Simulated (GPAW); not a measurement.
Computed results, one entry a study.

**STM contrast on 1T-TiSe2 monolayer**

The cell holds 3 atoms: 2 Se and 1 Ti. Its edges and angles: a = 3.537 Å, b = 3.537 Å, c = 19.103 Å, α = 90.0°, β = 90.0°, γ = 120.0°. Vacuum lies along c.

- method: GPAW, PAW setups; slab in vacuum (and 1 further level or step)
- program: GPAW 26.7.0
- settings of one run: mode pw, cutoff 400 eV, PBE, k mesh (9, 9), fermi-dirac smearing, smearing width 0.05 eV, nbands 160, dipole on, probe 5.8 Å, height 3.5 Å, vac 8 Å, STM (-0.5, 0.5) V
- cost: 2 runs, 3.7 min in all on 1 thread of Arm Neoverse V2, shared host (the runs of this entry)
- notes: The runs had no spin polarisation, so a magnetic state, which thin layers of d-metal atoms can have, wasn’t tested. The layer’s cell and atoms come from the relaxation; spin-orbit coupling and temperature are left out.
- work function, upper and lower face: 5.383 and 5.376 eV
- dipole along the normal: -2.8e-4 e Å, near the numerical noise
- corrugation at 0.5 V: 0.635 Å

At 0.5 V the tip height varies by 0.64 Å over the cell. Negative sample bias images filled states, positive bias empty ones. The images are of Tersoff-Hamann type: an s-wave tip, no tip-sample forces, heights closer than in a microscope.

[Hosts, paths, dates, database ids (printed as entryN), source tags and the programs' standing remarks are cut or masked in the printed files.]
